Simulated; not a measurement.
# Pt(100) / 4.5 Å / 3 layers Fe(100) / 4.5 Å / Pt(100): current against voltage

Aim: the current through Pt(100) / 4.5 Å / 3 layers Fe(100) / 4.5 Å / Pt(100) against voltage, with the density solved under bias.

Calculated with an electronic-structure code; plane-wave DFT, PBE, PAW files, collinear spin; density and current solved under bias between two reservoirs (Landauer), atoms on ideal sites.

### 1. The structure

The cell holds 29 atoms: 26 Pt and 3 Fe. Cell: a = 2.773 Å, b = 2.773 Å, c = 73.124 Å, α = 90.0°, β = 90.0°, γ = 90.0°. It derives from Pt and Fe. Regions: left lead, 13 atoms (13 Pt); right lead, 13 atoms (13 Pt); film, 3 atoms (3 Fe). Vacuum lies along c.

### 2. With a voltage probe of 100 meV

The density is solved on a 7×7 mesh with one point along the slab's normal, since vacuum closes the cell; the transmission takes a finer 14×14 mesh, because tunnelling weighs small parts of the zone. The current is taken at 300 K, and the energy step of 0.036 eV resolves that Fermi function; the density is filled with the wider smearing of 0.1 eV, which the coarser mesh needs. The outer part of each lead acts as a reservoir. The middle film gets a voltage probe: a level width of 0.1 eV and a Fermi level of its own, at which no net current enters it.

input.yaml

```yaml
crystal:
  lattice:
    - [2.7731313745, 0.0, 0.0]
    - [0.0, 2.7731313745, 0.0]
    - [0.0, 0.0, 73.1243739854]
  atoms:
    - { symbol: Pt, position: [0.0, 0.0, 0.0957273152] }
    - { symbol: Pt, position: [0.5, 0.5, 0.1225432713] }
    - { symbol: Pt, position: [0.0, 0.0, 0.1493592274] }
    - { symbol: Pt, position: [0.5, 0.5, 0.1761751834] }
    - { symbol: Pt, position: [0.0, 0.0, 0.2029911395] }
    - { symbol: Pt, position: [0.5, 0.5, 0.2298070956] }
    - { symbol: Pt, position: [0.0, 0.0, 0.2566230516] }
    - { symbol: Pt, position: [0.5, 0.5, 0.2834390077] }
    - { symbol: Pt, position: [0.0, 0.0, 0.3102549637] }
    - { symbol: Pt, position: [0.5, 0.5, 0.3370709198] }
    - { symbol: Pt, position: [0.0, 0.0, 0.3638868759] }
    - { symbol: Pt, position: [0.5, 0.5, 0.3907028319] }
    - { symbol: Pt, position: [0.0, 0.0, 0.417518788] }
    - { symbol: Fe, position: [0.5, 0.5, 0.4790577764], spin: 3.0 }
    - { symbol: Fe, position: [0.0, 0.0, 0.5], spin: 3.0 }
    - { symbol: Fe, position: [0.5, 0.5, 0.5209422236], spin: 3.0 }
    - { symbol: Pt, position: [0.0, 0.0, 0.582481212] }
    - { symbol: Pt, position: [0.5, 0.5, 0.6092971681] }
    - { symbol: Pt, position: [0.0, 0.0, 0.6361131241] }
    - { symbol: Pt, position: [0.5, 0.5, 0.6629290802] }
    - { symbol: Pt, position: [0.0, 0.0, 0.6897450363] }
    - { symbol: Pt, position: [0.5, 0.5, 0.7165609923] }
    - { symbol: Pt, position: [0.0, 0.0, 0.7433769484] }
    - { symbol: Pt, position: [0.5, 0.5, 0.7701929044] }
    - { symbol: Pt, position: [0.0, 0.0, 0.7970088605] }
    - { symbol: Pt, position: [0.5, 0.5, 0.8238248166] }
    - { symbol: Pt, position: [0.0, 0.0, 0.8506407726] }
    - { symbol: Pt, position: [0.5, 0.5, 0.8774567287] }
    - { symbol: Pt, position: [0.0, 0.0, 0.9042726848] }
magnetization:
  spin_polarized: true
kpoints:
  mp_grid: { grid: [7, 7, 1] }
hamiltonian:
  xc: pbe
scf:
  occupations: { method: fermi_dirac, width: 0.1 }
  max_iter: 80
output:
  current_voltage:
    leads: [[5, 7], [21, 23]]
    bias: [0.5]
    kmesh: [14, 14]
    de: 0.036
    electrode_ends: [12, 16]
    voltage_probe: { sites: [13, 15], broadening: 0.1 }
  write_potential: true
  write_density: true
  volumetric_format: npy
```

Run with:

```sh
> dft run input.yaml --threads 4 --pin off --max-ram 15360MiB --backend cpu --events-out ev --progress --plain --runs-dir out
```

Numbers of over 12 decimals in the logs are rounded to 6 here.

What it wrote:

```text
Engine: dft, aarch64-unknown-linux-gnu
Pseudopotentials: kind: paw
Pseudopotential: Pt, paw, valence charge 18, recommended cutoff 420 eV (normal), Pt.paw
Pseudopotential: Fe, paw, valence charge 16, recommended cutoff 420 eV (normal), Fe.paw
Functional definition: PBE
  parameter kappa = 0.804
  parameter beta = 0.066725
  exchange = pbe_x(kappa = kappa, mu = beta*pi^2/3)
  correlation = pbe_c(beta = beta)
Crystal: 29 atoms, lattice volume = 562.345 Å³
Basis set: ecut = 420 eV, 11209 PW (Γ)
Bands: 315, of which v1, the nominal top of the filled ones, is band 258 counted from 1 (257 counted from 0)
Symmetry: 16 space group operations
Space group: P4/mmm (ITA 123), of the structure as read, at distance tolerance 8.3e-5 Å
Magnetic group: BNS 123.339 (UNI 999), of the structure as read, at distance tolerance 8.3e-5 Å
k-points: 10 of 49
Non-local potential: Pt, projectors of the file, l = 0: 3, l = 1: 2, l = 2: 2, l = 3: 1
Non-local potential: Fe, projectors of the file, l = 0: 3, l = 1: 2, l = 2: 3, l = 3: 1
PAW form: soft (Blöchl's): semilocal exchange-correlation on the pseudo side does not see the compensation charge
PAW one-centre angular grid: Pt, 590 points (default); XC on 64 Gauss nodes
PAW one-centre angular grid: Fe, 590 points (default); XC on 64 Gauss nodes
Starting moments: Σ|m| = 9 μB on 3 of 29 sites
Initial wavefunctions: pseudopotential atomic-orbital guess
Functional: x = pbe(κ = 0.804, μ = 0.219515), c = pbe(β = 0.066725)
SCF iter   1: F=—  HF=-339042.358660 eV  |F-HF|=—  |Δ(HF+E_count)|=         —  Δρ=5.19e-2 (↑4.33e-2 ↓5.19e-2)  dr2=1.10e3  dr2_m=1.14e0  M=6.703 μB ∫|m|=6.835 μB  β_m=0.30  ethr=3.10e-3  ⟨swp⟩=6.4  Hψ=24332  notcnv=0  defer=144
Mixer restart at iter 1: flushing history
preconditioner: auto → LDOS  [metal: Δε(μ)=0.007 eV  Ē_g=7.782 eV  σ=0.100 eV  W_gap=0.02  n_scr=194 (ndim 8)  ℏωp=26.4 eV  f_vac=0.200  D(μ)=47.32/eV (n_scr^D=586)]
spin=Collinear: LDOS preconditioning applied to the charge; magnetization (m = ρ↑ − ρ↓) channel mixes plain (no charge-response kernel on spin).
SCF iter   2: F=—  HF=-339033.934302 eV  |F-HF|=—  |Δ(HF+E_count)|=    8.42e0  Δρ=2.69e-2 (↑2.69e-2 ↓2.64e-2)  dr2=2.92e2  dr2_m=1.87e-1  M=7.733 μB ∫|m|=7.952 μB  β_m=0.40  ethr=3.10e-3  ⟨swp⟩=2.0  Hψ=10784  notcnv=0  defer=518
SCF iter   3: F=—  HF=-339034.024280 eV  |F-HF|=—  |Δ(HF+E_count)|=   9.00e-2  Δρ=1.14e-2 (↑9.85e-3 ↓1.14e-2)  dr2=1.38e1  dr2_m=3.26e-1  M=8.654 μB ∫|m|=8.898 μB  β_m=0.44  ethr=3.10e-3  ⟨swp⟩=2.2  Hψ=9595  notcnv=0  defer=530
SCF iter   4: F=—  HF=-339034.348192 eV  |F-HF|=—  |Δ(HF+E_count)|=   3.24e-1  Δρ=7.02e-3 (↑7.02e-3 ↓5.01e-3)  dr2=2.22e0  dr2_m=1.30e-1  M=8.835 μB ∫|m|=9.085 μB  β_m=0.48  ethr=2.67e-3  ⟨swp⟩=2.1  Hψ=7124  notcnv=0  defer=536
SCF iter   5: F=—  HF=-339034.425937 eV  |F-HF|=—  |Δ(HF+E_count)|=   7.77e-2  Δρ=1.59e-3 (↑1.37e-3 ↓1.59e-3)  dr2=2.56e-1  dr2_m=3.32e-3  M=8.735 μB ∫|m|=9.013 μB  β_m=0.50  ethr=4.30e-4  ⟨swp⟩=2.1  Hψ=9557  notcnv=0  defer=539
SCF iter   6: F=—  HF=-339034.435524 eV  |F-HF|=—  |Δ(HF+E_count)|=   9.59e-3  Δρ=8.06e-4 (↑7.54e-4 ↓8.06e-4)  dr2=5.25e-2  dr2_m=6.23e-4  M=8.703 μB ∫|m|=8.994 μB  β_m=0.65  ethr=4.97e-5  ⟨swp⟩=1.9  Hψ=8456  notcnv=0  defer=537
SCF iter   7: F=—  HF=-339034.438302 eV  |F-HF|=—  |Δ(HF+E_count)|=   2.78e-3  Δρ=4.26e-4 (↑4.26e-4 ↓2.81e-4)  dr2=9.77e-3  dr2_m=1.57e-4  M=8.689 μB ∫|m|=8.991 μB  β_m=0.59  ethr=1.02e-5  ⟨swp⟩=2.0  Hψ=9231  notcnv=0  defer=538
SCF iter   8: F=—  HF=-339034.437853 eV  |F-HF|=—  |Δ(HF+E_count)|=   4.49e-4  Δρ=1.13e-4 (↑1.13e-4 ↓1.10e-4)  dr2=1.13e-3  dr2_m=2.54e-6  M=8.686 μB ∫|m|=8.990 μB  β_m=0.60  ethr=1.89e-6  ⟨swp⟩=2.0  Hψ=8160  notcnv=0  defer=539
SCF iter   9: F=—  HF=-339034.437830 eV  |F-HF|=—  |Δ(HF+E_count)|=   2.31e-5  Δρ=5.61e-5 (↑5.12e-5 ↓5.61e-5)  dr2=1.36e-4  dr2_m=3.37e-6  M=8.684 μB ∫|m|=8.990 μB  β_m=0.69  ethr=2.19e-7  ⟨swp⟩=1.9  Hψ=8470  notcnv=0  defer=539
SCF iter  10: F=—  HF=-339034.437837 eV  |F-HF|=—  |Δ(HF+E_count)|=   7.31e-6  Δρ=2.19e-5 (↑2.19e-5 ↓1.96e-5)  dr2=5.52e-5  dr2_m=1.79e-7  M=8.684 μB ∫|m|=8.990 μB  β_m=0.65  ethr=2.63e-8  ⟨swp⟩=2.0  Hψ=8152  notcnv=0  defer=539
SCF iter  11: F=—  HF=-339034.437838 eV  |F-HF|=—  |Δ(HF+E_count)|=   3.43e-7  Δρ=1.12e-5 (↑8.16e-6 ↓1.12e-5)  dr2=1.37e-5  dr2_m=8.45e-8  M=8.684 μB ∫|m|=8.990 μB  β_m=0.69  ethr=1.07e-8  ⟨swp⟩=2.0  Hψ=7702  notcnv=0  defer=539
SCF iter  12: F=—  HF=-339034.437838 eV  |F-HF|=—  |Δ(HF+E_count)|=   5.51e-8  Δρ=6.08e-6 (↑6.08e-6 ↓5.81e-6)  dr2=2.96e-6  dr2_m=4.64e-8  M=8.684 μB ∫|m|=8.990 μB  β_m=0.62  ethr=2.66e-9  ⟨swp⟩=2.0  Hψ=8539  notcnv=0  defer=539
SCF iter  13: F=—  HF=-339034.437838 eV  |F-HF|=—  |Δ(HF+E_count)|=   3.61e-8  Δρ=2.61e-6 (↑2.12e-6 ↓2.61e-6)  dr2=5.80e-7  dr2_m=3.69e-9  M=8.684 μB ∫|m|=8.990 μB  β_m=0.68  ethr=5.73e-10  ⟨swp⟩=2.1  Hψ=8499  notcnv=0  defer=539
SCF iter  14: F=—  HF=-339034.437838 eV  |F-HF|=—  |Δ(HF+E_count)|=  6.98e-10  Δρ=1.77e-6 (↑1.21e-6 ↓1.77e-6)  dr2=2.25e-7  dr2_m=4.17e-9  M=8.684 μB ∫|m|=8.990 μB  β_m=0.61  ethr=1.12e-10  ⟨swp⟩=2.0  Hψ=7945  notcnv=0  defer=539
SCF iter  15: F=—  HF=-339034.437838 eV  |F-HF|=—  |Δ(HF+E_count)|=   2.44e-9  Δρ=8.16e-7 (↑7.14e-7 ↓8.16e-7)  dr2=7.84e-8  dr2_m=1.34e-9  M=8.684 μB ∫|m|=8.990 μB  β_m=0.73  ethr=4.37e-11  ⟨swp⟩=2.0  Hψ=7295  notcnv=0  defer=539
SCF iter  16: F=-339034.437838 eV  HF=-339034.437838 eV  |F-HF|=2.11e-8  |Δ(HF+E_count)|=  4.66e-10  Δρ=6.79e-7 (↑3.73e-7 ↓6.79e-7)  dr2=2.16e-8  dr2_m=6.90e-10  M=8.684 μB ∫|m|=8.990 μB  ethr=1.52e-11  ⟨swp⟩=11.1  Hψ=25594  notcnv=0
SCF 1 converged in 16 iterations: F = -339034.437838 eV  dr2 = 2.16e-8
  greatest PAW one-centre occupation: 1.003 electrons in one spin orbital (limit 2), on the Fe atom at site 15 (counted from 0), in its partial waves of l = 1
bias +0 V, iteration  1: dr2 2.61e-1 eV, mean Fermi level 16.1971 eV
bias +0 V, iteration  2: dr2 1.14e-1 eV, mean Fermi level 16.1956 eV
bias +0 V, iteration  3: dr2 2.35e-2 eV, mean Fermi level 16.1999 eV
bias +0 V, iteration  4: dr2 4.05e-3 eV, mean Fermi level 16.1996 eV
bias +0 V, iteration  5: dr2 9.32e-4 eV, mean Fermi level 16.1982 eV
bias +0 V, iteration  6: dr2 7.51e-5 eV, mean Fermi level 16.1982 eV
bias +0 V, iteration  7: dr2 1.12e-4 eV, mean Fermi level 16.1982 eV
bias +0 V, iteration  8: dr2 2.36e-4 eV, mean Fermi level 16.1980 eV
bias +0 V, iteration  9: dr2 5.78e-5 eV, mean Fermi level 16.1981 eV
bias +0 V, iteration 10: dr2 1.10e-6 eV, mean Fermi level 16.1983 eV
bias +0 V, iteration 11: dr2 8.63e-7 eV, mean Fermi level 16.1982 eV
bias +0 V, iteration 12: dr2 2.66e-7 eV, mean Fermi level 16.1982 eV
bias +0 V, iteration 13: dr2 1.21e-8 eV, mean Fermi level 16.1982 eV
transmission: 385 of 3816 steps passed
transmission: 764 of 3816 steps passed
[...]
transmission: 3816 of 3816 steps passed
bias +0.5 V, iteration  1: dr2 2.94e3 eV, mean Fermi level 16.2283 eV
bias +0.5 V, iteration  2: dr2 2.42e2 eV, mean Fermi level 16.2031 eV
bias +0.5 V, iteration  3: dr2 9.21e0 eV, mean Fermi level 16.1971 eV
bias +0.5 V, iteration  4: dr2 6.38e-3 eV, mean Fermi level 16.1984 eV
bias +0.5 V, iteration  5: dr2 9.82e-3 eV, mean Fermi level 16.1980 eV
bias +0.5 V, iteration  6: dr2 1.54e-2 eV, mean Fermi level 16.1980 eV
bias +0.5 V, iteration  7: dr2 5.46e-4 eV, mean Fermi level 16.1977 eV
bias +0.5 V, iteration  8: dr2 3.18e-5 eV, mean Fermi level 16.1978 eV
bias +0.5 V, iteration  9: dr2 1.28e-4 eV, mean Fermi level 16.1979 eV
bias +0.5 V, iteration 10: dr2 1.03e-5 eV, mean Fermi level 16.1977 eV
bias +0.5 V, iteration 11: dr2 2.37e-6 eV, mean Fermi level 16.1978 eV
bias +0.5 V, iteration 12: dr2 1.16e-6 eV, mean Fermi level 16.1978 eV
bias +0.5 V, iteration 13: dr2 5.14e-7 eV, mean Fermi level 16.1978 eV
bias +0.5 V, iteration 14: dr2 3.27e-7 eV, mean Fermi level 16.1978 eV
bias +0.5 V, iteration 15: dr2 9.95e-8 eV, mean Fermi level 16.1978 eV
transmission: 385 of 3816 steps passed
transmission: 764 of 3816 steps passed
[...]
transmission: 3816 of 3816 steps passed
bias +0.5 V, iteration  1: dr2 6.94e-1 eV, mean Fermi level 16.1942 eV
bias +0.5 V, iteration  2: dr2 3.36e-1 eV, mean Fermi level 16.1950 eV
bias +0.5 V, iteration  3: dr2 5.08e-3 eV, mean Fermi level 16.1933 eV
bias +0.5 V, iteration  4: dr2 8.71e-3 eV, mean Fermi level 16.1946 eV
bias +0.5 V, iteration  5: dr2 9.55e-4 eV, mean Fermi level 16.1947 eV
bias +0.5 V, iteration  6: dr2 1.01e-4 eV, mean Fermi level 16.1946 eV
bias +0.5 V, iteration  7: dr2 4.83e-6 eV, mean Fermi level 16.1946 eV
bias +0.5 V, iteration  8: dr2 9.92e-6 eV, mean Fermi level 16.1946 eV
bias +0.5 V, iteration  9: dr2 4.95e-6 eV, mean Fermi level 16.1946 eV
bias +0.5 V, iteration 10: dr2 4.44e-7 eV, mean Fermi level 16.1946 eV
bias +0.5 V, iteration 11: dr2 1.55e-7 eV, mean Fermi level 16.1946 eV
bias +0.5 V, iteration 12: dr2 1.17e-7 eV, mean Fermi level 16.1946 eV
bias +0.5 V, iteration 13: dr2 4.14e-8 eV, mean Fermi level 16.1946 eV
transmission: 385 of 3816 steps passed
transmission: 764 of 3816 steps passed
[...]
transmission: 3816 of 3816 steps passed
bias +0.5 V, iteration  1: dr2 1.97e-1 eV, mean Fermi level 16.1965 eV
bias +0.5 V, iteration  2: dr2 5.87e-2 eV, mean Fermi level 16.1962 eV
bias +0.5 V, iteration  3: dr2 2.51e-3 eV, mean Fermi level 16.1968 eV
bias +0.5 V, iteration  4: dr2 5.86e-3 eV, mean Fermi level 16.1964 eV
bias +0.5 V, iteration  5: dr2 1.83e-3 eV, mean Fermi level 16.1962 eV
bias +0.5 V, iteration  6: dr2 1.50e-5 eV, mean Fermi level 16.1962 eV
bias +0.5 V, iteration  7: dr2 3.50e-6 eV, mean Fermi level 16.1963 eV
bias +0.5 V, iteration  8: dr2 4.03e-6 eV, mean Fermi level 16.1962 eV
bias +0.5 V, iteration  9: dr2 1.65e-7 eV, mean Fermi level 16.1963 eV
bias +0.5 V, iteration 10: dr2 2.95e-7 eV, mean Fermi level 16.1963 eV
bias +0.5 V, iteration 11: dr2 1.82e-8 eV, mean Fermi level 16.1963 eV
transmission: 385 of 3816 steps passed
transmission: 764 of 3816 steps passed
[...]
transmission: 3816 of 3816 steps passed
WARN: The output density's exchange-correlation potential varies sharply where the density is thin. Do not read a vacuum level from v_tot or v_xc, or from such a field of the output density. On a cell that repeats whose density bears no net charge and no dipole along the vacuum's axis use v_es (v_loc + v_h of the components); under efield.dipole_correction with no amplitude use v_es + v_field, which holds any externa [...]
SCF converged after 16 iterations
Magnetization: 8.6838 μB (262.3419 up, 253.6581 down)
Absolute magnetization: 8.9902 μB (∫|ρ↑−ρ↓|, with the PAW one-centre terms)
Spin contamination: 2.2332 ħ² per cell (⟨S²⟩ above its minimum at these occupations)
Per-site moments (μB) at R_I (Å): [(-4.200000462361094e-5, 1.143917), (-6.942278305087214e-5, 1.143917), (1.4434468674832339e-6, 1.143917), (8.308331917435561e-5, 1.143917), (5.142198986846305e-5, 1.143917), (0.000166515, 1.143917), (0.000165148, 1.143917), (0.000137148, 1.143917), (0.000281248, 1.143917), (0.000174213, 1.143917), (0.000771936, 1.143917), (0.00320894, 1.143917), (0.00620901, 1.143917), (2.976030, 1.0 [...]
Free energy (F): -339034.437838 eV
Harris-Foulkes:  -339034.437838 eV  (|F-HF|=2.11e-8)
Internal energy: -339032.853652 eV  (E = F + TS)
E sigma→0 (E₀):  -339033.645745 eV
Entropy (-TS):   -1.584185 eV (-54.627 meV/atom)
Fermi energy:    16.192548 eV
--- Per-component energies (eV) ---
  E_band       = -7419.615096
  E_kinetic    = 17627.830434
  E_local      = -804721.206167  (includes V_loc(G=0)·N_el)
  E_nonlocal   = 5869.901456
  E_hartree    = 395269.403272
  E_xc         = -7154.335304
  E_vxc        = -8321.362858  (∫ρ·V_xc dr)
  E_paw        = -249913.450687  (= ΣΔE_a)
  E_vpaw       = -8413.581361  (= ΣTr[D̂ρ^β])
  E_aug_tail   = 0.007797  (compensation charges beyond the density's cutoff)
  E_ewald      = 303988.995546
  E_smearing   = -1.584185  (= −TS)
  E_closure    = 0.000000  (closes the sum)
  Σ components = -339034.437838   (vs F -339034.437838, Δ=0.00e0)
--- Band table (eV; the first three rows and the last of 20) ---
  k-point 0 ↑: bands = [... 254 lower, 15.4504, 15.6248, 15.6248, 15.7108, 15.7423, 15.7423, 15.7423, 15.7423, ... 53 higher]
  k-point 1 ↑: bands = [... 254 lower, 15.1901, 15.3994, 15.4502, 15.4577, 15.4657, 15.4657, 15.4976, 15.4976, ... 53 higher]
  k-point 2 ↑: bands = [... 254 lower, 15.3025, 15.3793, 15.4191, 15.4191, 15.5983, 15.7100, 15.7100, 15.7891, ... 53 higher]
  k-point 9 ↓: bands = [... 254 lower, 17.1479, 17.1609, 17.2042, 17.4932, 17.6047, 17.6992, 18.0037, 18.0063, ... 53 higher]
--- Current–voltage curve ---
  leads      : [5, 7] from 7.00 to 30.53 and [21, 23] from 42.59 to 66.12 Å, reservoirs outside 21.97 and 51.15
  electrodes : end at 30.53 and 42.59 Å
  density    : 327 bands, filled at a thermal energy of 1.000e-1 eV; current at 300 K
  bias (V)   current (A)   every other point   every other energy   edges, levels   drop (V)   electrons moved   misfit (meV)   iterations
        +0      0.0000e0            0.0000e0             0.0000e0        0.0000e0     +0.000            0.00e0           35.0   13
      +0.5     2.8889e-6           3.1045e-6            2.8926e-6       2.3977e-7     +0.490           4.56e-3           36.5   39
  At 0 V the conductance is 5.3730e-6 S, 6.9868e13 S/m².
```

The job ended after 53 min (4 threads of Arm Neoverse V2, shared host; peak memory 6.5 GiB).

Numbers from this step:

- free energy: -339034.4378 eV
- energy at zero smearing: -339033.6457 eV
- Fermi energy: 16.19 eV
- magnetization: 8.684 μB
- absolute magnetization: 8.990 μB
- conductance at 0 V: 6.99e13 S/m²
- conductance at 0 V per cell: 0.06935 G₀
- current at 0.5 V: 2.89e-6 A
- voltage drop at 0.5 V: 0.4903 V
- cell area: 7.690 Å²
- I/V at the lowest positive bias, per cell: 0.07457 G₀

Cell area 7.690 Å². Current through one cell against bias:

```
bias (V)  I (μA)  current ampere up (μA)  current_ampere down (μA)
   0.000       0                       0                         0
   0.500    2.89                    1.21                      1.68
```

Curves for up to five of the biases; the window between the two Fermi levels is ±V/2. Transmission per spin, zone mean, spin up against energy, zero at the mean Fermi level; read off at these points:

```
energy (eV)     0 V   0.5 V
     -0.540       -  0.0264
     -0.504       -  0.0283
     -0.432       -  0.0226
     -0.396       -  0.0205
     -0.324       -  0.0245
     -0.288  0.0487  0.0259
     -0.216  0.0329  0.0308
     -0.180  0.0315  0.0326
     -0.144  0.0308  0.0331
     -0.072  0.0314  0.0398
     -0.036  0.0321  0.0364
      0.000  0.0329  0.0333
      0.036  0.0345  0.0311
      0.072  0.0362  0.0298
      0.144  0.0389  0.0372
      0.180  0.0435  0.0416
      0.216  0.0469  0.0449
      0.288  0.0536  0.0523
      0.324       -  0.0548
      0.396       -  0.0582
      0.432       -  0.0600
      0.504       -  0.0632
      0.540       -  0.0646
```

Curves for up to five of the biases; the window between the two Fermi levels is ±V/2. Transmission per spin, zone mean, spin down against energy, zero at the mean Fermi level; read off at these points:

```
energy (eV)      0 V    0.5 V
     -0.540        -  0.00608
     -0.504        -  0.00653
     -0.432        -  0.00703
     -0.396        -  0.00716
     -0.324        -  0.00790
     -0.288   0.0101  0.00835
     -0.216  0.00919   0.0103
     -0.180   0.0109   0.0109
     -0.144   0.0111   0.0107
     -0.072  0.00995   0.0117
     -0.036  0.00960   0.0107
      0.000  0.00986   0.0104
      0.036   0.0107   0.0102
      0.072   0.0112   0.0107
      0.144   0.0121   0.0119
      0.180   0.0134   0.0128
      0.216   0.0137   0.0140
      0.288   0.0162   0.0160
      0.324        -   0.0170
      0.396        -   0.0181
      0.432        -   0.0200
      0.504        -   0.0225
      0.540        -   0.0230
```

The open channels of the leads at 0 V, zone mean by energy, zero at the Fermi level:

```
energy (eV)  channels left up  channels_left down  channels right up  channels_right down
     -0.288              2.39                2.39               2.39                 2.39
     -0.252              2.53                2.53               2.53                 2.53
     -0.216              2.45                2.45               2.45                 2.45
     -0.180              2.51                2.51               2.51                 2.51
     -0.144              2.51                2.51               2.51                 2.51
     -0.108              2.27                2.27               2.27                 2.27
     -0.072              2.12                2.12               2.12                 2.12
     -0.036              1.95                1.95               1.95                 1.95
      0.000              1.99                1.99               1.99                 1.99
      0.036              1.80                1.80               1.80                 1.80
      0.072              1.54                1.54               1.54                 1.54
      0.108              1.31                1.31               1.31                 1.31
      0.144              1.33                1.33               1.33                 1.33
      0.180              1.23                1.23               1.23                 1.23
      0.216              1.21                1.23               1.21                 1.23
      0.252              1.15                1.15               1.15                 1.15
      0.288              1.17                1.17               1.17                 1.17
```

(Part 1 of 2 ends here.)

[Logs are printed without paths, hosts, clocks, repeated set-up lines and the standing remarks that a program may print on its own settings, such as how far it seeks lower states.]

[Hosts, paths, dates, database ids (printed as entryN), source tags and the programs' standing remarks are cut or masked in the printed files.]
